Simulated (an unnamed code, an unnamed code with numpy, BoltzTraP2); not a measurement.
# Strain and the band edges of MgSnS2 (invented, CuAu-ordered zincblende type), part 2 of 2

Aim: how do the band edges of MgSnS2 (invented, CuAu-ordered zincblende type) move and split under small strains? The cell was relaxed beforehand at this level; its volume lies 19.0 % over that of the starting entry.

unnamed code; DFT LDA, scalar-relativistic, plane waves, PAW.

So far. Step 5 (Strained cell: uniform, -0.5 %): The pressure is 0.78 GPa.

## 9. Strained cell: along z, -0.5 %

The same strain reversed: the difference of the two runs gives the linear term.

The cell differs from the one that the last finished run ended in (c 6.289 → 6.226 Å).

input.yaml reads:

```yaml
crystal:
  lattice:
    - [4.1242587414, 0.0, 0.0]
    - [0.0, 4.1242587414, 0.0]
    - [0.0, 0.0, 6.2263681084]
  atoms:
    - { symbol: Mg, position: [0.0, 0.0, 0.0] }
    - { symbol: Sn, position: [0.5, 0.5, 0.5] }
    - { symbol: S, position: [0.0, 0.5, 0.2096051207] }
    - { symbol: S, position: [0.5, 0.0, 0.7903948793] }
kpoints:
  mp_grid: { grid: [8, 8, 6] }
hamiltonian:
  xc: lda
scf:
  occupations: { method: gaussian, width: 0.01 }
  n_extra_bands: 8
output:
  forces: true
  stress: true
  eigenvalues: true
  eigenstates:
    kpoints:
      - [0.5, 0.5, 0.0]
      - [0.0, 0.0, 0.5]
      - [0.0, 0.5, 0.5]
      - [0.5, 0.0, 0.5]
      - [0.5, 0.5, 0.5]
  write_potential: true
  volumetric_format: npy
relax:
  adjacent_minimum: "off"
  f_tol: 0.002
  max_steps: 30
```

On the command line:

```bash
$ dft run input.yaml --threads 2 --pin off --max-ram 5120MiB --backend cpu --events-out ev --progress --plain --runs-dir out
```

Numbers of over 12 decimals in the logs are rounded to 6 here.

The program printed:

```text
[...]
Crystal: 4 atoms, lattice volume = 105.907 Å³
Basis set: ecut = 420 eV, 2053 PW (Γ)
Bands: 26, of which v1, the nominal top of the filled ones, is band 18 counted from 1 (17 counted from 0)
Symmetry: 8 space group operations
[...]
k-points: 60 of 384 (time reversal used)
[...]
k-point 59: bands = [... 14 lower, 1.6210, 1.6210, 1.9391, 5.6716, 7.3188, 7.3188, 9.3435, 9.5082, ... 4 higher]
--- Relaxed structure (2 steps of the walk, 2 accepted, 0 SCFs on fresh bases) ---
  F+E_penalty+E_count = -9522.98800827 eV   max|allowed force component| = 1.333e-3 eV/Å
  atoms:
    - { symbol: Mg, position: [0, 0.0, 0] }
    - { symbol: Sn, position: [0.500000, 0.500000, 0.5] }
    - { symbol: S, position: [0, 0.500000, 0.209279] }
    - { symbol: S, position: [0.500000, 0.0, 0.790721] }
[key lines of the parts left out:]
SCF converged after 4 iterations
Free energy (F): -9522.988008 eV
Fermi energy:    5.766922 eV
P = ⅓ Tr σ = 0.2789 GPa (2.789 kbar)
```

It took 4.8 s on 2 threads of AMD EPYC 9R45, shared host; peak memory 0.47 GiB.

From the run's Fermi level; bands 1 to 18 are filled. Levels at the listed points:

| k1 | k2 | k3 | band 16 (eV) | band 17 (eV) | band 18 (eV) | band 19 (eV) | band 20 (eV) | band 21 (eV) |
| --- | --- | --- | --- | --- | --- | --- | --- | --- |
| 0.5 | 0.5 | 0 | -3.881 | -3.51 | -1.492 | 0.0957 | 0.0957 | 2.956 |
| 0 | 0 | 0.5 | -2.972 | -2.972 | -0.5067 | 0.5759 | 2.556 | 3.008 |
| 0 | 0.5 | 0.5 | -2.835 | -2.734 | -1.83 | 0.7922 | 2.499 | 2.943 |
| 0.5 | 0 | 0.5 | -2.835 | -2.734 | -1.83 | 0.7922 | 2.499 | 2.943 |
| 0.5 | 0.5 | 0.5 | -4.146 | -3.828 | -0.0954 | 1.552 | 1.552 | 3.576 |

## 10. Deformation potentials

Levels of different cells share no zero. Differences between bands need none; single edges are taken against the potential at the nuclei and a deep semicore band.

This step: DFT LDA, scalar-relativistic, plane waves, PAW (unnamed code with numpy post-processing).

This step gave:

```yaml
modulus_for_uniform_scaling_voigt: 50 GPa
conduction_volume_potential: 3.585 eV, from the deepest semicore band
valence_volume_potential: -0.468 eV, from the deepest semicore band
longitudinal_constants: 57.3, 57.3, 66.9 GPa, along x, y and z of the run's Cartesian frame, ions relaxed
effective_acoustic_potentials: 3.63, 3.52 eV, electrons and holes, as the scattering model takes them: the volume part, with a shear part where a uniaxial potential or b and d were obtained; below cubic symmetry the r.m.s. over the strain directions that were run, each counted once
bulk_modulus: 46.4 GPa
volume_deformation_potential_of_the_gap: 4.054 eV, dE_gap/dlnV
pressure_coefficient_of_the_gap: -43.9 meV/GPa
```

Central differences at +-0.005; hydro per unit volume strain; mean over a degenerate set; potential at the nuclei: smooth potential under a Gaussian of 0.2 Å, mean over atoms; neither reference gives absolute potentials. Deformation, by row:

| strain | band | point | kx (Å⁻¹) | ky (Å⁻¹) | kz (Å⁻¹) | dE/d(strain), from the electrostatic potential at the nuclei (eV) | the same from the deepest semicore band (eV) | lowest branch less the mean (eV) | highest branch less the mean (eV) |
| --- | --- | --- | --- | --- | --- | --- | --- | --- | --- |
| hydro | conduction | M | -0.762 | -0.762 | 0 | 1.71 | 3.585 | 0 | 0 |
| hydro | conduction | Z | 0 | 0 | -0.502 | -0.835 | 1.04 | - | - |
| hydro | conduction | R | 0 | -0.762 | -0.502 | -0.629 | 1.246 | - | - |
| hydro | valence | A | -0.762 | -0.762 | -0.502 | -2.344 | -0.468 | - | - |
| xx | conduction | M | -0.762 | -0.762 | 0 | 2.113 | 4.312 | -1.804 | 1.804 |
| xx | conduction | Z | 0 | 0 | -0.502 | -1.473 | 0.726 | - | - |
| xx | conduction | R | 0 | -0.762 | -0.502 | 0.606 | 2.806 | - | - |
| xx | conduction | R | -0.762 | 0 | -0.502 | 2.762 | 4.961 | - | - |
| xx | valence | A | -0.762 | -0.762 | -0.502 | -0.56 | 1.64 | - | - |
| zz | conduction | M | -0.762 | -0.762 | 0 | 0.9 | 2.114 | 0 | 0 |
| zz | conduction | Z | 0 | 0 | -0.502 | 0.442 | 1.656 | - | - |
| zz | conduction | R | 0 | -0.762 | -0.502 | -5.26 | -4.045 | - | - |
| zz | valence | A | -0.762 | -0.762 | -0.502 | -5.918 | -4.704 | - | - |

One per cent more volume, by uniform scaling, moves the gap of 0.23 eV by +41 meV.

## 11. What came out

```json
{
  "modulus for uniform scaling (Voigt)": "50 GPa",
  "conduction volume potential": "3.585 eV, from the deepest semicore band",
  "valence volume potential": "-0.468 eV, from the deepest semicore band",
  "longitudinal constants": "57.3, 57.3, 66.9 GPa, along x, y and z of the run's Cartesian frame, ions relaxed",
  "effective acoustic potentials": "3.63, 3.52 eV, electrons and holes, as the scattering model takes them: the volume part, with a shear part where a uniaxial potential or b and d were obtained; below cubic symmetry the r.m.s. over the strain directions that were run, each counted once",
  "bulk modulus": "46.4 GPa",
  "volume deformation potential of the gap": "4.054 eV, dE_gap/dlnV",
  "pressure coefficient of the gap": "-43.9 meV/GPa"
}
```

In words: The gap changes by 4.05 eV per unit of uniform volume strain, and by -44 meV per GPa of hydrostatic pressure. Uniform shrinking of the cell narrows the gap. Pressure strains the axes unevenly, so the pressure coefficient follows from the strain along each axis and is not the volume potential over the bulk modulus. Differences between bands need no reference. Shifts of a single edge depend on the reference, and neither one used here is absolute. Spin–orbit coupling is left out, which can shift and split bands of the heavier elements. The structure was built on a prototype and is not known to exist; its stability against other structures was not tested. Below cubic symmetry pressure strains the axes unequally, so the pressure coefficient is built from the potentials along the axes and differs from −a/B.

[Launcher and loader lines and one remark on files are left out of these logs.]

[Logs are printed without paths, hosts, clocks, repeated set-up lines and the standing remarks that a program may print on its own settings, such as how far it seeks lower states.]

[Hosts, paths, dates, database ids (printed as entryN), source tags and the programs' standing remarks are cut or masked in the printed files.]
